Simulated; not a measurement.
# The stack of 2H-WS2 under 1T-CrSe2, shifted by a third of the diagonal under a gate, part 2 of 3

Wanted: Fermi level and gate voltage of the stack of 2H-WS2 under 1T-CrSe2, shifted by a third of the diagonal as it is charged.

Plane-wave DFT, LDA, built-in PAW (the session's first sound run).

So far. Step 2 (Relaxing the slab): The lattice constant a goes from 3.195 to 3.124 Å.

## 3. Gated layer, added electrons 0, start network

The slab is cut off from its images along the normal. A charged sheet stands for each gate, the layer takes the opposite charge, and a barrier ahead of the sheet keeps electrons from leaking to it. The uncharged case sets the zero; a dense mesh is needed because few carriers fill a small part of the zone.

The cell differs from the one that the last finished run ended in (c 50.594 → 49.084 Å).

File input.yaml:

```yaml
crystal:
  lattice:
    - [3.124433937, 0.0, 0.0]
    - [-1.5622169685, 2.7058391619, 0.0]
    - [0.0, 0.0, 49.0836219638]
  atoms:
    - { symbol: S, position: [0.3333333333, 0.6666666667, 0.4054305531] }
    - { symbol: W, position: [0.0, 0.0, 0.4372262659] }
    - { symbol: S, position: [0.3333333333, 0.6666666667, 0.4690937199] }
    - { symbol: Se, position: [0.0, 0.0, 0.5306531627] }
    - { symbol: Cr, position: [0.3333333333, 0.6666666667, 0.5626354233] }
    - { symbol: Se, position: [0.6666666667, 0.3333333333, 0.5945694469] }
  periodic: [true, true, false]
  symmetry: { detect: true }
kpoints:
  mp_grid: { grid: [54, 54, 1] }
  band_path:
    path: [[0, 0, 0], [0.5, 0, 0], [0.33333333, 0.33333333, 0], [0, 0, 0]]
    npoints: 16
hamiltonian:
  xc: lda
scf:
  occupations: { method: fermi_dirac, width: 0.02585 }
  convergence: { dr2_threshold: 1.0e-10 }
output:
  forces: true
  eigenvalues: true
  dos: { projected: true, e_range: [-3, 3], de: 0.01 }
  write_potential: true
  write_density: true
  volumetric_format: npy
  elf: true
external_charges:
  - { charge: 0, barrier: 10, axis: 3, height: 32.184, sigma: 0.25 }
```

Started as:

```sh
$ dft run input.yaml --threads 4 --pin off --max-ram 12288MiB --backend cpu --events-out ev --progress --plain --runs-dir out
```

Numbers of over 12 decimals in the logs are rounded to 6 here.

The program printed:

```text
[...]
Crystal: 6 atoms, lattice volume = 414.964 Å³
Basis set: ecut = 420 eV, 8037 PW (Γ)
Bands: 44, of which v1, the nominal top of the filled ones, is band 36 counted from 1 (35 counted from 0)
Symmetry: 6 space group operations
[...]
k-points: 271 of 2916 (time reversal used)
[...]
SCF iter   1: F=—  HF=-25962.333735 eV  |F-HF|=—  |Δ(HF+E_count)|=         —  Δρ=5.20e-3  dr2=1.85e-1  ethr=1.77e-3  ⟨swp⟩=16.3  Hψ=86943  notcnv=0  defer=57
[...]
SCF iter  14: F=-25962.309569 eV  HF=-25962.309569 eV  |F-HF|=6.40e-10  |Δ(HF+E_count)|=  3.24e-10  Δρ=5.54e-8  dr2=3.13e-11  ethr=1.00e-12  ⟨swp⟩=10.1  Hψ=81135  notcnv=0
SCF 1 converged in 14 iterations: F = -25962.309569 eV  dr2 = 3.13e-11
[...]
NSCF: frozen V_eff on 49 k-points
[...]
SCF converged after 14 iterations
Free energy (F): -25962.309569 eV
[...]
Internal energy: -25962.305942 eV  (E = F + TS)
E sigma→0 (E₀):  -25962.307756 eV
Entropy (-TS):   -0.003627 eV (-0.605 meV/atom)
Fermi energy:    -4.801474 eV
[...]
--- Forces (eV/Å), atoms and charges each counted from 1 ---
  atom   1  S      0.00000000    -0.00000000    -0.00224840
  atom   2  W      0.00000000     0.00000000     0.00050514
  atom   3  S      0.00000000    -0.00000000     0.00179435
  atom   4  Se    -0.00000000     0.00000000    -0.00443148
  atom   5  Cr     0.00000000     0.00000000    -0.00324840
  atom   6  Se     0.00000000    -0.00000000    -0.02153682
  external charge   1     0.00000000     0.00000000     0.02984101
  max |Σ_I F_I| component, the external charges' with the atoms': 6.75e-4 eV/Å
--- Band table (eV; the first three rows and the last of 271) ---
  k-point 0: bands = [... 32 lower, -6.0556, -5.6046, -5.6046, -5.3820, -3.5079, -3.5079, -2.8127, -2.8127, ... 4 higher]
  k-point 1: bands = [... 32 lower, -6.0560, -5.6143, -5.6118, -5.3879, -3.5315, -3.5070, -2.8202, -2.8008, ... 4 higher]
  k-point 2: bands = [... 32 lower, -6.0576, -5.6449, -5.6330, -5.4052, -3.5988, -3.5048, -2.8408, -2.7662, ... 4 higher]
  k-point 270: bands = [... 32 lower, -8.1254, -8.0830, -5.8715, -4.6886, -4.6716, -4.5526, -3.8565, -3.0388, ... 4 higher]
```

Run time: 4.9 min. Hardware: 4 threads of Arm Neoverse V1, shared host; peak memory 3.1 GiB.

In the SCF lines HF is the Harris–Foulkes energy and dr2 the Hartree energy of the density residual, in eV; the loop may stop once dr2 is under the threshold and the program's other checks hold. Hψ counts applications of the Hamiltonian.

This step gave:

```
energy at zero smearing                                                             : -25962.3078 eV
potential beyond the upper barrier and gate, less the barrier, from the Fermi level : 4.703 eV
```

Running mean over a fixed 2.6 Å (it still follows the layers) of the planar mean; beyond a gate it holds the 10 eV model barrier. Table of electron's electrostatic potential energy less the Fermi level by z:

z (Å), electron's electrostatic potential energy less the Fermi level (eV) and a bar from the least value:
```
        4        4.9 ###################
        5        4.9 ###################
        6        4.9 ###################
        7        4.9 ###################
        8        4.9 ###################
        9        4.9 ###################
       10        4.9 ###################
       11        4.9 ###################
       12        4.9 ###################
       13        4.9 ###################
       14        4.9 ###################
       15        4.9 ###################
       16        4.9 ###################
       17        4.9 ###################
       18        3.9 ##################
       19       -1.1 #############
       20       -7.3 ######
       21      -12.4 
       22      -12.4 
       23       -6.7 ######
       24       -1.5 ############
       25       -0.7 #############
       26       -4.5 #########
       27       -8.1 #####
       28       -8.1 #####
       29       -5.7 #######
       30       -1.0 #############
       31        3.8 ##################
       32        8.9 ########################
       33       12.8 ############################
       34       14.7 ##############################
       35       14.7 ##############################
       36       14.7 ##############################
       37       14.7 ##############################
       38       14.7 ##############################
       39       14.7 ##############################
       40       14.7 ##############################
       41       14.7 ##############################
       42       14.7 ##############################
       43       14.7 ##############################
       44       14.7 ##############################
       45       14.7 ##############################
```

The density of states has structure finer than the step of the table below, so its rows give means over 0.1 eV, whole bins alone (the curve runs from -3 to 1.99 eV). Peaks (eV: height): -2.85: 8.61, -2.62: 10.2, 0.23: 10.5, 0.59: 21.0, 1.30: 7.20, 1.62: 7.81, 1.86: 11.8.

The density of states by energy, zero at the Fermi level; means over each step:

```tsv
energy (eV)	density of states (states/eV a cell)
-2.9	6.76
-2.8	6.80
-2.7	5.69
-2.6	7.65
-2.5	5.64
-2.4	3.22
-2.3	3.11
-2.2	3.36
-2.1	3.83
-2.0	5.16
-1.9	4.72
-1.8	3.73
-1.7	3.55
-1.6	3.21
-1.5	2.64
-1.4	2.39
-1.3	2.77
-1.2	2.07
-1.1	2.12
-1.0	2.68
-0.9	3.20
-0.8	3.64
-0.7	2.36
-0.6	1.83
-0.5	1.35
-0.4	1.21
-0.3	1.07
-0.2	0.921
-0.1	0.766
0.0	1.61
0.1	3.09
0.2	5.98
0.3	5.35
0.4	2.99
0.5	3.94
0.6	10.9
0.7	1.54
0.8	0.999
0.9	0.816
1.0	1.23
1.1	3.57
1.2	3.91
1.3	4.93
1.4	3.90
1.5	4.18
1.6	4.83
1.7	6.03
1.8	6.32
1.9	6.44
```

Projected DOS per atom over height of the atomic layer and energy from the Fermi level. Layers: S W S Se Cr Se from below.

Ten even steps from '0' (0.00 states/eV) to '9' (4.93 states/eV), each cell a mean:
```
151010
141010
020010
020111
000000
000020
000191
000181
000030
000010
000010
000020
000040
000020
010010
010010
020010
131111
110111
101111
101242
211222
```
Columns: height of the atomic layer (Å) from 19.9 to 29.2 (not evenly spaced); rows upwards: energy from the Fermi level (eV) from -2.98 to 1.97.

The electronic bands at the labelled points (eV, zero at the Fermi level):

```tsv
point	band 33	band 34	band 35	band 36	band 37	band 38	band 39	band 40
Γ	-1.25	-0.80	-0.80	-0.58	1.29	1.29	1.99	1.99
halfway	-2.13	-1.96	-1.32	-1.20	0.33	0.92	1.26	1.63
M	-2.19	-2.01	-1.64	-1.01	0.20	0.65	2.02	2.41
halfway	-3.18	-2.92	-1.50	-0.49	0.31	0.53	1.54	1.69
K	-3.32	-3.28	-1.07	0.11	0.13	0.25	0.94	1.76
halfway	-2.33	-1.95	-1.88	-0.70	0.16	0.55	1.08	1.58
Γ	-1.25	-0.80	-0.80	-0.58	1.29	1.29	1.99	1.99
```

ELF in the ca plane at fractional y = 0.667, with atoms of S and Cr within 0.2 Å of it. It is the smooth field of the valence electrons, not physical close to the nuclei.

Values, 5 rows by 16 columns, each cell a mean:
```
0.14 0.26 0.29 0.22 0.26 0.07 0.56 0.70 0.43 0.44 0.70 0.66 0.19 0.01 0.00 0.00
0.53 0.60 0.27 0.37 0.62 0.26 0.41 0.63 0.30 0.32 0.63 0.50 0.12 0.00 0.00 0.00
0.87 0.58 0.38 0.58 0.61 0.64 0.10 0.29 0.48 0.46 0.30 0.13 0.02 0.00 0.00 0.00
0.87 0.40 0.40 0.56 0.44 0.71 0.07 0.21 0.58 0.56 0.20 0.06 0.01 0.00 0.00 0.00
0.75 0.74 0.31 0.49 0.77 0.42 0.29 0.54 0.29 0.29 0.54 0.35 0.06 0.00 0.00 0.00
```
Columns run along c (16.0 Å, from fractional 0.38 to 0.71 of the cell), rows up along a (3.1 Å). Atoms in or near the plane, at fractional coordinates: S at (0.41, 0.33), S at (0.47, 0.33), Cr at (0.56, 0.33).

Valence density in the ca plane at fractional y = 0.667, with atoms of S and Cr within 0.2 Å of it. It is the smooth field of the valence electrons, not physical close to the nuclei.

Values in units of 1e0 e/Å³, 5 rows by 16 columns, each cell a mean:
```
0.1 0.2 0.7 0.5 0.2 0.1 0.2 0.6 0.3 0.3 0.6 0.2 0.0 0.0 0.0 0.0
0.2 0.5 0.5 0.5 0.4 0.1 0.2 0.4 0.4 0.4 0.5 0.2 0.0 0.0 0.0 0.0
0.7 0.9 0.4 0.7 0.9 0.3 0.1 0.2 4.2 3.9 0.2 0.1 0.0 0.0 0.0 0.0
0.8 0.8 0.4 0.7 0.8 0.4 0.1 0.2 6.7 6.1 0.2 0.1 0.0 0.0 0.0 0.0
0.4 0.7 0.5 0.5 0.7 0.2 0.1 0.4 0.9 0.8 0.4 0.1 0.0 0.0 0.0 0.0
```
Columns run along c (16.0 Å, from fractional 0.38 to 0.71 of the cell), rows up along a (3.1 Å). Atoms in or near the plane, at fractional coordinates: S at (0.41, 0.33), S at (0.47, 0.33), Cr at (0.56, 0.33).

Electrostatic potential energy in the ca plane at fractional y = 0.667, with atoms of S and Cr within 0.2 Å of it. With pseudopotentials it is smooth inside the atoms' cores, unlike the true potential.

Ten even steps from '0' (-45 eV) to '9' (0 eV), each cell a mean:
```
99999999999999999999987544688999999865688888
99999999999999999999987544688999999865688888
99999999999999999998777766787789999887787678
99999999999999999973136888752148999998863115
99999999999999999840104788610116999999840001
99999999999999999830103788611116999999840001
99999999999999999962026888741137999998862014
99999999999999999987677766777789999887887667
```
Columns run along c (16.0 Å, from fractional 0.26 to 0.58 of the cell; values clipped at the 3rd and 97th percentile), rows up along a (3.1 Å). Atoms in or near the plane, at fractional coordinates: S at (0.41, 0.33), S at (0.47, 0.33), Cr at (0.56, 0.33).

There is no gap.

## 4. Gated layer, added electrons 1×10¹³ per cm²

Edit input.yaml of step 3 so:

```diff
@@ -14,2 +14,3 @@
   symmetry: { detect: true }
+total_charge: -0.008454
 kpoints:
@@ -27,3 +28,2 @@
   eigenvalues: true
-  dos: { projected: true, e_range: [-3, 3], de: 0.01 }
   write_potential: true
@@ -31,4 +31,4 @@
   volumetric_format: npy
-  elf: true
 external_charges:
   - { charge: 0, barrier: 10, axis: 3, height: 32.184, sigma: 0.25 }
+  - { charge: 0.008454, axis: 3, height: 33.684, sigma: 0.42 }
```

The program printed:

```text
[...]
Crystal: 6 atoms, lattice volume = 414.964 Å³
Basis set: ecut = 420 eV, 8037 PW (Γ)
Bands: 44, of which v1, the nominal top of the filled ones, is band 36 counted from 1 (35 counted from 0)
Symmetry: 6 space group operations
[...]
k-points: 271 of 2916 (time reversal used)
[...]
SCF iter   1: F=—  HF=-25965.266506 eV  |F-HF|=—  |Δ(HF+E_count)|=         —  Δρ=6.50e-2  dr2=2.35e1  ethr=3.10e-3  ⟨swp⟩=19.5  Hψ=92262  notcnv=0
[...]
SCF iter  16: F=-25962.346926 eV  HF=-25962.346926 eV  |F-HF|=1.53e-10  |Δ(HF+E_count)|=  1.02e-10  Δρ=6.42e-8  dr2=9.92e-11  ethr=1.00e-12  ⟨swp⟩=25.7  Hψ=99079  notcnv=0
SCF 1 converged in 16 iterations: F = -25962.346926 eV  dr2 = 9.92e-11
[...]
SCF converged after 16 iterations
Free energy (F): -25962.346926 eV
[...]
Internal energy: -25962.343091 eV  (E = F + TS)
E sigma→0 (E₀):  -25962.345008 eV
Entropy (-TS):   -0.003835 eV (-0.639 meV/atom)
Fermi energy:    -4.496678 eV
[...]
--- Forces (eV/Å), atoms and charges each counted from 1 ---
  atom   1  S      0.00000000    -0.00000000    -0.00229975
  atom   2  W      0.00000000     0.00000000     0.00068728
  atom   3  S      0.00000000    -0.00000000     0.00208960
  atom   4  Se    -0.00000000     0.00000000    -0.00847681
  atom   5  Cr     0.00000000     0.00000000     0.00169920
  atom   6  Se     0.00000000     0.00000000    -0.02418986
  external charge   1     0.00000000     0.00000000     0.03192305
  external charge   2     0.00000000     0.00000000    -0.00076414
  max |Σ_I F_I| component, the external charges' with the atoms': 6.69e-4 eV/Å
--- Band table (eV; the first three rows and the last of 271) ---
  k-point 0: bands = [... 32 lower, -5.7572, -5.3020, -5.3020, -5.0791, -3.2095, -3.2095, -2.5070, -2.5070, ... 4 higher]
  k-point 1: bands = [... 32 lower, -5.7576, -5.3117, -5.3092, -5.0850, -3.2331, -3.2085, -2.5144, -2.4951, ... 4 higher]
  k-point 2: bands = [... 32 lower, -5.7592, -5.3425, -5.3304, -5.1021, -3.3006, -3.2062, -2.5351, -2.4605, ... 4 higher]
  k-point 270: bands = [... 32 lower, -7.8390, -7.7792, -5.5658, -4.3870, -4.3720, -4.2506, -3.5507, -2.7390, ... 4 higher]
```

It took 4.7 min on 4 threads; peak memory 3.1 GiB; 19 min of CPU time.

Numbers from this step:

- energy at zero smearing: -25962.3450 eV
- potential beyond the upper barrier and gate, less the barrier, from the Fermi level: 4.092 eV

The electronic bands at the labelled points (eV, zero at the Fermi level):

```tsv
point	band 33	band 34	band 35	band 36	band 37	band 38	band 39	band 40
Γ	-1.26	-0.81	-0.81	-0.58	1.29	1.29	1.99	1.99
halfway	-2.14	-1.96	-1.32	-1.21	0.32	0.92	1.26	1.63
M	-2.19	-2.01	-1.65	-1.01	0.20	0.65	2.02	2.41
halfway	-3.19	-2.93	-1.50	-0.49	0.31	0.53	1.53	1.69
K	-3.34	-3.28	-1.07	0.11	0.12	0.25	0.95	1.76
halfway	-2.33	-1.95	-1.89	-0.70	0.16	0.54	1.07	1.57
Γ	-1.26	-0.81	-0.81	-0.58	1.29	1.29	1.99	1.99
```

Against the uncharged case this takes +0.61 V.

## 5. Gated layer, added electrons -1×10¹³ per cm²

Edit input.yaml of step 4 so:

```diff
@@ -14,3 +14,3 @@
   symmetry: { detect: true }
-total_charge: -0.008454
+total_charge: 0.008454
 kpoints:
@@ -33,2 +33,2 @@
   - { charge: 0, barrier: 10, axis: 3, height: 32.184, sigma: 0.25 }
-  - { charge: 0.008454, axis: 3, height: 33.684, sigma: 0.42 }
+  - { charge: -0.008454, axis: 3, height: 33.684, sigma: 0.42 }
```

The program printed:

```text
[...]
Crystal: 6 atoms, lattice volume = 414.964 Å³
Basis set: ecut = 420 eV, 8037 PW (Γ)
Bands: 44, of which v1, the nominal top of the filled ones, is band 36 counted from 1 (35 counted from 0)
Symmetry: 6 space group operations
[...]
k-points: 271 of 2916 (time reversal used)
[...]
--- Band table (eV; the first three rows and the last of 271) ---
  k-point 0: bands = [... 32 lower, -6.3553, -5.9087, -5.9087, -5.6864, -3.8078, -3.8078, -3.1198, -3.1198, ... 4 higher]
  k-point 1: bands = [... 32 lower, -6.3557, -5.9183, -5.9159, -5.6923, -3.8314, -3.8069, -3.1272, -3.1079, ... 4 higher]
  k-point 2: bands = [... 32 lower, -6.3574, -5.9488, -5.9371, -5.7096, -3.8985, -3.8047, -3.1479, -3.0733, ... 4 higher]
  k-point 270: bands = [... 32 lower, -8.4131, -8.3882, -6.1786, -4.9917, -4.9726, -4.8560, -4.1636, -3.3401, ... 4 higher]
[key lines of the parts left out:]
SCF converged after 16 iterations
Free energy (F): -25962.267400 eV
Fermi energy:    -5.108113 eV
```

Wall time 5.1 min (4 threads); peak memory 3.1 GiB.

Against the uncharged case this takes -0.61 V.

## 6. Gated layer, added electrons 3×10¹³ per cm²

Edit input.yaml of step 5 so:

```diff
@@ -14,3 +14,3 @@
   symmetry: { detect: true }
-total_charge: 0.008454
+total_charge: -0.025363
 kpoints:
@@ -33,2 +33,2 @@
   - { charge: 0, barrier: 10, axis: 3, height: 32.184, sigma: 0.25 }
-  - { charge: -0.008454, axis: 3, height: 33.684, sigma: 0.42 }
+  - { charge: 0.025363, axis: 3, height: 33.684, sigma: 0.42 }
```

The program printed:

```text
[...]
Crystal: 6 atoms, lattice volume = 414.964 Å³
Basis set: ecut = 420 eV, 8037 PW (Γ)
Bands: 44, of which v1, the nominal top of the filled ones, is band 36 counted from 1 (35 counted from 0)
Symmetry: 6 space group operations
[...]
k-points: 271 of 2916 (time reversal used)
[...]
--- Band table (eV; the first three rows and the last of 271) ---
  k-point 0: bands = [... 32 lower, -5.1648, -4.7012, -4.7012, -4.4775, -2.6170, -2.6170, -1.9000, -1.9000, ... 4 higher]
  k-point 1: bands = [... 32 lower, -5.1652, -4.7110, -4.7085, -4.4833, -2.6408, -2.6161, -1.9074, -1.8881, ... 4 higher]
  k-point 2: bands = [... 32 lower, -5.1667, -4.7422, -4.7298, -4.5004, -2.7087, -2.6136, -1.9280, -1.8535, ... 4 higher]
  k-point 270: bands = [... 32 lower, -7.2705, -7.1761, -4.9587, -3.7883, -3.7774, -3.6513, -2.9435, -2.1439, ... 4 higher]
[key lines of the parts left out:]
SCF converged after 17 iterations
Free energy (F): -25962.407313 eV
Fermi energy:    -3.892554 eV
```

Wall time 5.1 min (4 threads); peak memory 3.1 GiB; 20 min of CPU time.

Against the uncharged case this takes +1.82 V.

## 7. Gated layer, added electrons -3×10¹³ per cm²

Edit input.yaml of step 6 so:

```diff
@@ -14,3 +14,3 @@
   symmetry: { detect: true }
-total_charge: -0.025363
+total_charge: 0.025363
 kpoints:
@@ -33,2 +33,2 @@
   - { charge: 0, barrier: 10, axis: 3, height: 32.184, sigma: 0.25 }
-  - { charge: 0.025363, axis: 3, height: 33.684, sigma: 0.42 }
+  - { charge: -0.025363, axis: 3, height: 33.684, sigma: 0.42 }
```

The program printed:

```text
[...]
Crystal: 6 atoms, lattice volume = 414.964 Å³
Basis set: ecut = 420 eV, 8037 PW (Γ)
Bands: 44, of which v1, the nominal top of the filled ones, is band 36 counted from 1 (35 counted from 0)
Symmetry: 6 space group operations
[...]
k-points: 271 of 2916 (time reversal used)
[...]
--- Band table (eV; the first three rows and the last of 271) ---
  k-point 0: bands = [... 32 lower, -6.9587, -6.5212, -6.5212, -6.2991, -4.4117, -4.4117, -3.7379, -3.7379, ... 4 higher]
  k-point 1: bands = [... 32 lower, -6.9591, -6.5307, -6.5284, -6.3051, -4.4352, -4.4109, -3.7453, -3.7260, ... 4 higher]
  k-point 2: bands = [... 32 lower, -6.9608, -6.5608, -6.5494, -6.3225, -4.5020, -4.4088, -3.7660, -3.6914, ... 4 higher]
  k-point 270: bands = [... 32 lower, -9.0028, -8.9926, -6.7967, -5.6018, -5.5788, -5.4672, -4.7818, -3.9468, ... 4 higher]
[key lines of the parts left out:]
SCF converged after 15 iterations
Free energy (F): -25962.168507 eV
Fermi energy:    -5.727149 eV
```

Run time: 4.9 min. Hardware: 4 threads; peak memory 3.1 GiB.

Against the uncharged case this takes -1.85 V.

(Continued in part 3 of 3.)

[Logs are printed without paths, hosts, clocks, repeated set-up lines and the standing remarks that a program may print on its own settings, such as how far it seeks lower states.]

[Hosts, paths, dates, database ids (printed as entryN), source tags and the programs' standing remarks are cut or masked in the printed files.]

[Maps of the electrostatic potential energy from the program leave out the sawtooth potential of an applied field or a dipole correction, so their vacuum need not be flat; planar profiles and work functions include it.]

[The density of states shown here was stored with 400 of the rows of the run's finer table, so its peaks can read low, often by over a quarter, or be missed, and its means over a window can be off by a tenth or more.]
